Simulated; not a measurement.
# Simulated STM of Ag(100)-p(2x2)-O, top site, part 2 of 3

What would an STM show on Ag(100)-p(2x2)-O, top site at several biases?

Plane-wave DFT, PBE, built-in PAW (the session's first sound run).

So far. Step 2 (Relaxation): The work function of the upper face is 6.43 eV.

### Step 3. Band densities for the images

This step: plane-wave DFT, PBE, built-in PAW; Tersoff-Hamann images.

In the Tersoff-Hamann model the current follows the density of the states between the Fermi level and the bias, at the tip's place. That density is a faint tail, so the mesh is dense, empty bands are added and converged tightly, and narrow windows give the spectrum.

File input.yaml:

```yaml
crystal:
  lattice:
    - [5.7841334701, 0.0, 0.0]
    - [0.0, 5.7841334701, 0.0]
    - [0.0, 0.0, 25.2867862347]
  atoms:
    - { symbol: Ag, position: [0.25, 0.25, 0.3361439418] }
    - { symbol: Ag, position: [0.25, 0.75, 0.3361439418] }
    - { symbol: Ag, position: [0.75, 0.25, 0.3361439418] }
    - { symbol: Ag, position: [0.75, 0.75, 0.3361439418] }
    - { symbol: Ag, position: [0.0, 0.0, 0.4170162195] }
    - { symbol: Ag, position: [0.0, 0.5, 0.4170162195] }
    - { symbol: Ag, position: [0.5, 0.0, 0.4170162195] }
    - { symbol: Ag, position: [0.5, 0.5, 0.4170162195] }
    - { symbol: Ag, position: [0.2508837917, 0.2508837917, 0.5006493333] }
    - { symbol: Ag, position: [0.2508837917, 0.7491162083, 0.5006493333] }
    - { symbol: Ag, position: [0.7491162083, 0.2508837917, 0.5006493333] }
    - { symbol: Ag, position: [0.7491162083, 0.7491162083, 0.5006493333] }
    - { symbol: Ag, position: [0.0, 0.0, 0.5791510614] }
    - { symbol: Ag, position: [0.0, 0.5, 0.5863492508] }
    - { symbol: Ag, position: [0.5, 0.0, 0.5863492508] }
    - { symbol: Ag, position: [0.5, 0.5, 0.5819287631] }
    - { symbol: O, position: [0.0, 0.0, 0.6557323617] }
kpoints:
  mp_grid: { grid: [10, 10, 1] }
hamiltonian:
  xc: pbe
scf:
  occupations: { method: fermi_dirac, width: 0.05 }
  convergence: { dr2_threshold: 1.0e-09 }
  n_extra_bands: 33
efield:
  axis: 3
  dipole_correction: true
  ramp_position: 0.97
  ramp_width: 0.06
output:
  band_densities:
    - { e_range: [-0.1, 0] }
    - { e_range: [-0.5, 0] }
    - { e_range: [-1.0, 0] }
    - { e_range: [0, 0.1] }
    - { e_range: [0, 0.5] }
    - { e_range: [0, 1.0] }
    - { e_range: [-2.0, -1.8] }
    - { e_range: [-1.8, -1.6] }
    - { e_range: [-1.6, -1.4] }
    - { e_range: [-1.4, -1.2] }
    - { e_range: [-1.2, -1.0] }
    - { e_range: [-1.0, -0.8] }
    - { e_range: [-0.8, -0.6] }
    - { e_range: [-0.6, -0.4] }
    - { e_range: [-0.4, -0.2] }
    - { e_range: [-0.2, 0.0] }
    - { e_range: [0.0, 0.2] }
    - { e_range: [0.2, 0.4] }
    - { e_range: [0.4, 0.6] }
    - { e_range: [0.6, 0.8] }
    - { e_range: [0.8, 1.0] }
    - { e_range: [1.0, 1.2] }
    - { e_range: [1.2, 1.4] }
    - { e_range: [1.4, 1.6] }
    - { e_range: [1.6, 1.8] }
    - { e_range: [1.8, 2.0] }
  band_residual_tolerance: 0.0001
  dos: { projected: true, e_range: [-5, 4] }
  write_potential: true
  write_density: true
  volumetric_format: npy
```

Run with:

```bash
> dft run input.yaml --threads 8 --pin off --max-ram 12288MiB --backend cpu --events-out ev --progress --plain --runs-dir out
```

Numbers of over 12 decimals in the logs are rounded to 6 here.

Output:

```text
[...]
Crystal: 17 atoms, lattice volume = 846.000 Å³
Basis set: ecut = 420 eV, 16625 PW (Γ)
Bands: 188, of which v1, the nominal top of the filled ones, is band 155 counted from 1 (154 counted from 0)
Symmetry: 8 space group operations
[...]
k-points: 21 of 100
[...]
SCF iter   1: F=—  HF=-122009.217538 eV  |F-HF|=—  |Δ(HF+E_count)|=         —  Δρ=1.89e-3  dr2=7.94e-2  ethr=1.77e-3  p=-0.395 e·Å  D=-8.45e-2 V/Å  ΔV_dip=2.14 eV  dr2_dipole=2.16e-2  V_vac-E_F(+/−)=6.27/4.14 eV  ⟨swp⟩=7.3  Hψ=16571  notcnv=0  defer=252
[...]
SCF iter  11: F=-122009.236161 eV  HF=-122009.236161 eV  |F-HF|=5.82e-11  |Δ(HF+E_count)|=   5.30e-9  Δρ=1.16e-7  dr2=1.40e-10  ethr=1.00e-12  p=-0.412 e·Å  D=-8.80e-2 V/Å  ΔV_dip=2.23 eV  dr2_dipole=1.26e-12  V_vac-E_F(+/−)=6.43/4.21 eV  ⟨swp⟩=13.9  Hψ=10141  notcnv=0
SCF 1 converged in 11 iterations: F = -122009.236161 eV  dr2 = 1.40e-10
[...]
SCF converged after 11 iterations
Free energy (F): -122009.236161 eV
[...]
Internal energy: -122009.189297 eV  (E = F + TS)
E sigma→0 (E₀):  -122009.212729 eV
Entropy (-TS):   -0.046864 eV (-2.757 meV/atom)
Fermi energy:    2.074631 eV
Dipole field:    D = -0.088017 V/Å  (p = -0.411506 e·Å, saw-weighted, corrected)
Work function:   Φ+ = 6.4307 eV   Φ− = 4.2050 eV
[...]
--- Band table (eV; the first three rows and the last of 21) ---
  k-point 0: bands = [... 151 lower, 1.6840, 1.6840, 1.7041, 1.7937, 2.2350, 2.2489, 2.4767, 2.9221, ... 29 higher]
  k-point 1: bands = [... 151 lower, 1.5331, 1.7082, 1.7576, 1.8397, 2.3369, 2.5120, 2.7733, 2.9785, ... 29 higher]
  k-point 2: bands = [... 151 lower, 1.4707, 1.6486, 1.9578, 1.9760, 2.5652, 2.6181, 2.9512, 3.1479, ... 29 higher]
  k-point 20: bands = [... 151 lower, 0.3160, 0.4291, 1.3284, 1.6516, 1.6516, 2.3179, 2.6056, 2.6056, ... 29 higher]
--- Band densities, each state counted as filled ---
  window                                       electrons  max residual (eV)  cut levels
  e_range: [-0.1, 0]                            0.800000             1.8e-6           0
  e_range: [-0.5, 0]                            4.000000             2.0e-6           0
  e_range: [-1, 0]                              7.640000             2.1e-6           0
  e_range: [0, 0.1]                             0.360000             5.4e-6           0
  e_range: [0, 0.5]                             2.520000             4.9e-5           0
  e_range: [0, 1]                               5.400000             4.9e-5           0
  e_range: [-2, -1.8]                           0.820000             1.9e-6           0
  e_range: [-1.8, -1.6]                         0.860000             1.8e-6           0
  e_range: [-1.6, -1.4]                         1.000000             2.1e-6           0
  e_range: [-1.4, -1.2]                         1.000000             2.1e-6           0
  e_range: [-1.2, -1]                           0.880000             2.1e-6           0
  e_range: [-1, -0.8]                           1.400000             2.0e-6           0
  e_range: [-0.8, -0.6]                         1.600000             2.0e-6           0
  e_range: [-0.6, -0.4]                         1.720000             2.1e-6           0
  e_range: [-0.4, -0.2]                         1.880000             2.0e-6           0
  e_range: [-0.2, 0]                            1.040000             1.9e-6           0
  e_range: [0, 0.2]                             1.040000             4.6e-5           0
  e_range: [0.2, 0.4]                           0.980000             4.9e-5           0
  e_range: [0.4, 0.6]                           1.340000             4.5e-5           0
  e_range: [0.6, 0.8]                           0.800000             3.0e-5           0
  e_range: [0.8, 1]                             1.240000             4.8e-5           0
  e_range: [1, 1.2]                             0.880000             3.6e-5           0
  e_range: [1.2, 1.4]                           1.300000             4.2e-5           0
  e_range: [1.4, 1.6]                           0.840000             3.0e-5           0
  e_range: [1.6, 1.8]                           1.140000             4.8e-5           0
  e_range: [1.8, 2]                             0.680000             4.5e-5           0
```

It took 2.5 min on 8 threads of Arm Neoverse N1, shared host; peak memory 7 GiB; 20 min of CPU time.

Reading the cycles: dr2 is the Hartree energy of the density residual (eV), the measure of convergence; HF is the Harris–Foulkes estimate of the energy, which meets the free energy F at convergence.

This step gave:

- energy at zero smearing: -122009.2127 eV
- work function, upper face: 6.431 eV
- work function, lower face: 4.205 eV
- dipole along the normal: -0.4115 e·Å
- decay constant at -0.1 V: 1.531 Å⁻¹
- decay constant at -0.5 V: 1.508 Å⁻¹
- decay constant at -1 V: 1.494 Å⁻¹
- decay constant at +0.1 V: 1.430 Å⁻¹
- decay constant at +0.5 V: 1.363 Å⁻¹
- decay constant at +1 V: 1.330 Å⁻¹
- step between the vacuum levels: 2.226 eV

Tip height over the top atom over a1 and a2. Constant current at the density 1.877e-07 e/Å^3, sample bias +0.1 V.

Ten even steps from '_' (2.46 Å) to '@' (3.97 Å):
```
@@@@@@@@%%%%##**++==--==++**##%%%%@@@@@@
@@@@@@@@%%####**++==--==++**####%%@@@@@@
@@@@@@%%%%##**++==------==++**##%%%%@@@@
%%%%%%%%####**++--::::::--++**####%%%%%%
%%%%######**++==--::..::--==++**######%%
######****++==--::......::--==++****####
******++++==--::..______..::--==++++****
++++++==----::..__________..::----==++++
======--::::..______________..::::--====
--------::....______________....::------
======--::::..______________..::::--====
++++++==----::..__________..::----==++++
******++++==--::..______..::--==++++****
######****++==--::......::--==++****####
%%%%######**++==--::..::--==++**######%%
%%%%%%%%####**++--::::::--++**####%%%%%%
@@@@@@%%%%##**++==------==++**##%%%%@@@@
@@@@@@@@%%####**++==--==++**####%%@@@@@@
@@@@@@@@%%%%##**++==--==++**##%%%%@@@@@@
@@@@@@@@%%%%##**++==--==++**##%%%%@@@@@@
```
Columns: a1 from 0 to 0.95; rows upwards: a2 from 0 to 0.95.

Tip height over the top atom over a1 and a2. Constant current at the density 1.118e-06 e/Å^3, sample bias +0.5 V.

Values in Å, 12 rows by 16 columns, each cell a mean:
```
3.91 3.89 3.84 3.76 3.63 3.49 3.33 3.19 3.14 3.21 3.36 3.51 3.67 3.78 3.85 3.90
3.84 3.82 3.77 3.69 3.56 3.42 3.27 3.14 3.09 3.16 3.29 3.44 3.60 3.70 3.78 3.82
3.71 3.69 3.64 3.56 3.43 3.31 3.18 3.07 3.04 3.09 3.20 3.33 3.47 3.58 3.65 3.70
3.51 3.49 3.44 3.37 3.26 3.15 3.07 3.01 2.99 3.02 3.08 3.17 3.29 3.38 3.45 3.49
3.30 3.28 3.24 3.18 3.11 3.04 3.00 2.97 2.97 2.98 3.01 3.05 3.13 3.19 3.25 3.29
3.16 3.14 3.11 3.07 3.02 2.99 2.97 2.96 2.96 2.96 2.97 2.99 3.04 3.08 3.12 3.15
3.23 3.21 3.18 3.13 3.06 3.02 2.98 2.97 2.96 2.97 2.99 3.02 3.08 3.14 3.19 3.22
3.43 3.41 3.36 3.30 3.20 3.11 3.04 2.99 2.98 3.00 3.05 3.12 3.22 3.31 3.37 3.42
3.63 3.61 3.56 3.48 3.36 3.24 3.12 3.04 3.01 3.05 3.14 3.26 3.40 3.49 3.57 3.61
3.80 3.78 3.73 3.65 3.52 3.38 3.24 3.12 3.07 3.14 3.26 3.40 3.56 3.66 3.74 3.78
3.89 3.87 3.82 3.74 3.61 3.47 3.31 3.18 3.12 3.20 3.34 3.49 3.65 3.75 3.83 3.87
3.93 3.91 3.86 3.78 3.65 3.51 3.35 3.21 3.15 3.23 3.37 3.53 3.69 3.80 3.87 3.91
```
Columns: a1 from 0 to 0.95; rows upwards: a2 from 0 to 0.95.

Tip height over the top atom over a1 and a2. Constant current at the density 1.860e-06 e/Å^3, sample bias +1 V.

Ten even steps from '0' (3.09 Å) to '9' (3.91 Å):
```
99987654211124567899
99987653211123567899
88876543210123456788
87766532100012356677
66655431100011345566
55543321000001233455
44332110000000112334
22221100000000011222
11110000000000000111
11100000000000000011
11110000000000000111
22221100000000011222
44332110000000112334
55543321000001233455
66655431100011345566
87766532100012356677
88876543210123456788
99987653211123567899
99987654211124567899
99988654211124568899
```
Columns: a1 from 0 to 0.95; rows upwards: a2 from 0 to 0.95.

Tip height over the top atom over a1 and a2. Constant current at the density 6.769e-08 e/Å^3, sample bias -0.1 V.

Values in Å, 12 rows by 16 columns, each cell a mean:
```
3.53 3.57 3.63 3.66 3.65 3.60 3.52 3.43 3.39 3.45 3.53 3.61 3.66 3.66 3.62 3.56
3.63 3.64 3.66 3.66 3.62 3.55 3.46 3.36 3.32 3.38 3.48 3.57 3.64 3.66 3.65 3.64
3.66 3.66 3.65 3.62 3.56 3.47 3.36 3.25 3.21 3.27 3.38 3.49 3.58 3.63 3.65 3.66
3.61 3.60 3.57 3.52 3.43 3.32 3.20 3.08 3.03 3.10 3.22 3.34 3.46 3.53 3.58 3.60
3.51 3.49 3.45 3.38 3.28 3.16 3.03 2.93 2.89 2.95 3.05 3.18 3.31 3.40 3.46 3.49
3.42 3.40 3.35 3.28 3.16 3.04 2.93 2.85 2.82 2.86 2.94 3.06 3.20 3.29 3.36 3.40
3.46 3.45 3.40 3.33 3.22 3.10 2.98 2.89 2.85 2.90 3.00 3.12 3.25 3.35 3.41 3.45
3.57 3.56 3.53 3.47 3.37 3.26 3.13 3.02 2.97 3.04 3.16 3.28 3.40 3.48 3.53 3.56
3.65 3.64 3.62 3.59 3.51 3.41 3.30 3.18 3.13 3.20 3.32 3.43 3.53 3.59 3.63 3.65
3.65 3.66 3.66 3.65 3.60 3.53 3.43 3.33 3.28 3.35 3.45 3.55 3.62 3.65 3.66 3.66
3.57 3.60 3.64 3.66 3.64 3.59 3.50 3.41 3.37 3.43 3.52 3.60 3.65 3.66 3.63 3.59
3.47 3.53 3.61 3.66 3.66 3.61 3.53 3.45 3.41 3.46 3.55 3.62 3.66 3.65 3.60 3.52
```
Columns: a1 from 0 to 0.95; rows upwards: a2 from 0 to 0.95.

Density over a1 and a2. Constant height 3.5 Å over the top atom, sample bias +0.5 V.

Values in units of 1e-6 e/Å³, 12 rows by 16 columns, each cell a mean:
```
3.9 3.6 3.1 2.4 1.6 1.1 0.7 0.5 0.5 0.6 0.8 1.2 1.8 2.5 3.2 3.7
3.0 2.9 2.4 1.9 1.3 0.9 0.6 0.5 0.4 0.5 0.7 1.0 1.5 2.0 2.5 2.9
2.1 1.9 1.7 1.3 1.0 0.7 0.5 0.4 0.4 0.4 0.5 0.7 1.1 1.4 1.7 2.0
1.2 1.1 1.0 0.8 0.6 0.5 0.4 0.3 0.3 0.4 0.4 0.5 0.7 0.8 1.0 1.1
0.7 0.7 0.6 0.5 0.4 0.4 0.3 0.3 0.3 0.3 0.3 0.4 0.5 0.5 0.6 0.7
0.5 0.5 0.5 0.4 0.4 0.3 0.3 0.3 0.3 0.3 0.3 0.3 0.4 0.4 0.5 0.5
0.6 0.6 0.5 0.5 0.4 0.4 0.3 0.3 0.3 0.3 0.3 0.4 0.4 0.5 0.5 0.6
1.0 0.9 0.8 0.7 0.5 0.4 0.4 0.3 0.3 0.3 0.4 0.5 0.6 0.7 0.8 0.9
1.6 1.5 1.3 1.1 0.8 0.6 0.5 0.4 0.4 0.4 0.5 0.6 0.9 1.1 1.4 1.5
2.7 2.5 2.1 1.7 1.2 0.8 0.6 0.5 0.4 0.5 0.6 0.9 1.3 1.8 2.2 2.6
3.6 3.4 2.9 2.2 1.5 1.0 0.7 0.5 0.5 0.6 0.8 1.1 1.7 2.3 3.0 3.4
4.1 3.9 3.3 2.5 1.7 1.2 0.8 0.6 0.5 0.6 0.8 1.2 1.9 2.7 3.4 3.9
```
Columns: a1 from 0 to 0.95; rows upwards: a2 from 0 to 0.95.

Table of local density of states 4 A over the top atom by energy, zero at the Fermi level; values in e/(Å³ eV):

```csv
energy (eV),mean over the cell,over O (atom 17),over Ag (atom 13)
-1.90,3.0e-8,1.5e-7,1.5e-7
-1.70,6.1e-8,2.8e-7,2.8e-7
-1.50,1.0e-7,4.3e-7,4.3e-7
-1.30,1.4e-7,5.9e-7,5.9e-7
-1.10,1.8e-7,6.2e-7,6.2e-7
-0.90,2.7e-7,6.0e-7,6.0e-7
-0.70,5.7e-7,1.4e-6,1.4e-6
-0.50,7.0e-7,2.3e-6,2.3e-6
-0.30,5.9e-7,2.0e-6,2.0e-6
-0.10,1.4e-7,3.0e-7,3.0e-7
-0.05,1.5e-7,1.2e-7,1.2e-7
0.05,4.5e-7,1.7e-6,1.7e-6
0.10,5.5e-7,2.2e-6,2.2e-6
0.30,3.1e-7,1.2e-6,1.2e-6
0.50,8.6e-7,2.0e-6,2.0e-6
0.70,1.1e-7,1.7e-7,1.7e-7
0.90,6.2e-7,1.5e-6,1.5e-6
1.10,7.9e-7,1.6e-6,1.6e-6
1.30,7.6e-7,1.8e-6,1.8e-6
1.50,5.6e-7,9.1e-7,9.1e-7
1.70,7.6e-7,1.3e-6,1.3e-6
1.90,1.9e-6,2.0e-6,2.0e-6
```

States from 0 to 0.5 eV. Planar mean of the window's density against height over the top atom:

```csv
height over the top atom (Å),planar mean of the window's density (e/Å³)
1.50,3.0e-4
1.75,1.4e-4
2.00,7.1e-5
2.25,3.5e-5
2.50,1.8e-5
2.75,8.8e-6
3.00,4.4e-6
3.25,2.2e-6
3.50,1.1e-6
3.75,5.6e-7
4.00,2.8e-7
4.25,1.4e-7
4.50,7.3e-8
4.75,3.7e-8
5.00,1.9e-8
5.25,9.7e-9
5.50,4.9e-9
5.75,2.5e-9
6.00,1.3e-9
6.25,6.2e-10
6.50,3.0e-10
6.75,1.4e-10
7.00,7.0e-11
```

Projected DOS per atom over height of the atomic layer and energy from the Fermi level. Layers: Ag4 Ag4 Ag4 Ag4 O from below.

Ten even steps from '_' (0.04 states/eV) to '@' (4.58 states/eV), each cell a mean:
```
__________
__________
__________
__________
__________
__________
__________
__________
________..
________::
________##
________**
________::
________..
__________
__________
::::----__
@@%%%%@@__
@@++**%%__
%%==++%%..
%%%%##**..
++++++++__
```
Columns: height of the atomic layer (Å) from 8.5 to 16.6 (not evenly spaced); rows upwards: energy from the Fermi level (eV) from -4.97 to 3.92.

Band density in the ca plane at fractional y = 0.000, with atoms of Ag and O within 0.2 Å of it.

Values in units of 1e-2 Å⁻³, 8 rows by 16 columns, each cell a mean:
```
0.1 0.2 0.3 0.4 0.2 0.2 1.2 1.4 4.1 5.4 0.0 0.0 0.0 0.0 0.0 0.0
0.2 0.2 0.2 0.2 0.2 0.2 0.1 0.1 0.4 0.5 0.0 0.0 0.0 0.0 0.0 0.0
0.2 0.2 0.2 0.2 0.2 0.3 0.2 0.2 0.0 0.0 0.0 0.0 0.0 0.0 0.0 0.0
0.1 0.2 0.5 0.7 0.2 0.3 0.3 0.7 0.1 0.0 0.0 0.0 0.0 0.0 0.0 0.0
0.1 0.2 0.4 0.5 0.2 0.3 0.3 0.6 0.0 0.0 0.0 0.0 0.0 0.0 0.0 0.0
0.2 0.2 0.2 0.2 0.2 0.3 0.2 0.1 0.0 0.1 0.0 0.0 0.0 0.0 0.0 0.0
0.1 0.2 0.2 0.3 0.2 0.2 0.2 0.3 0.8 1.1 0.0 0.0 0.0 0.0 0.0 0.0
0.1 0.1 0.4 0.6 0.2 0.2 1.6 2.0 4.6 6.2 0.0 0.0 0.0 0.0 0.0 0.0
```
Columns run along c (16.0 Å, from fractional 0.30 to 0.94 of the cell), rows up along a (5.8 Å). Atoms in or near the plane, at fractional coordinates: Ag at (0.42, 0.00), Ag at (0.42, 0.50), Ag at (0.58, 0.00), Ag at (0.59, 0.50), O at (0.66, 0.00).

Band density in the ca plane at fractional y = 0.000, with atoms of Ag and O within 0.2 Å of it.

Ten steps, logarithmic in the rise over the least value, from '0' (0.0 Å⁻³) to '9' (1.3 Å⁻³), each cell a mean:
```
00000012320000112456633799631000000000000000
00000001110000111233312576420000000000000000
00000000000000000001101233210000000000000000
00000000000000000000000111100000000000000000
00000000000001100000000000000000000000000000
00000001110111110012210000000000000000000000
00000012221111110013310000000000000000000000
00000012321111110013310000000000000000000000
00000001210111110012210000000000000000000000
00000000100111110001100000000000000000000000
00000000000001100000000000000000000000000000
00000000000000000000000122100000000000000000
00000001100000011122211355310000000000000000
00000011210000112344522688521000000000000000
00000012320000112466743799631000000000000000
```
Columns run along c (16.0 Å, from fractional 0.30 to 0.94 of the cell), rows up along a (5.8 Å). Atoms in or near the plane, at fractional coordinates: Ag at (0.42, 0.00), Ag at (0.42, 0.50), Ag at (0.58, 0.00), Ag at (0.59, 0.50), O at (0.66, 0.00).

Band density in the ca plane at fractional y = 0.000, with atoms of Ag and O within 0.2 Å of it.

Ten steps, logarithmic in the rise over the least value, from '0' (0.0 Å⁻³) to '9' (2.5 Å⁻³), each cell a mean:
```
00000012220000112355633799631000000000000000
00000001110000111233312576420000000000000000
00000000000000011111101333210000000000000000
00000000000000000000000111100000000000000000
00000000000000000000000000000000000000000000
00000001110000000001210000000000000000000000
00000012321000000012210000000000000000000000
00000012321000000013310000000000000000000000
00000001211000000012210000000000000000000000
00000000100000000001100000000000000000000000
00000000000000000000000010000000000000000000
00000000000000011111001222100000000000000000
00000000000000111122212455310000000000000000
00000001210000112344422688520000000000000000
00000012320000112466643799631000000000000000
```
Columns run along c (16.0 Å, from fractional 0.30 to 0.94 of the cell), rows up along a (5.8 Å). Atoms in or near the plane, at fractional coordinates: Ag at (0.42, 0.00), Ag at (0.42, 0.50), Ag at (0.58, 0.00), Ag at (0.59, 0.50), O at (0.66, 0.00).

By hand: a state at energy E under a flat barrier decays with κ = 0.512 √(barrier in eV) Å⁻¹. For the window at +0.1 V the mean barrier is 6.43 − (+0.05) = 6.38 eV, so κ = 1.29 Å⁻¹ for states at the zone centre; the fit gives 1.43 Å⁻¹. It is larger, as for states with momentum along the surface, which decay faster.

Over the biases and setpoints the corrugation runs from 0.82 to 1.5 Å.

[end of part 2 of 3]

[Logs are printed without paths, hosts, clocks, repeated set-up lines and the standing remarks that a program may print on its own settings, such as how far it seeks lower states.]

[Hosts, paths, dates, database ids (printed as entryN), source tags and the programs' standing remarks are cut or masked in the printed files.]
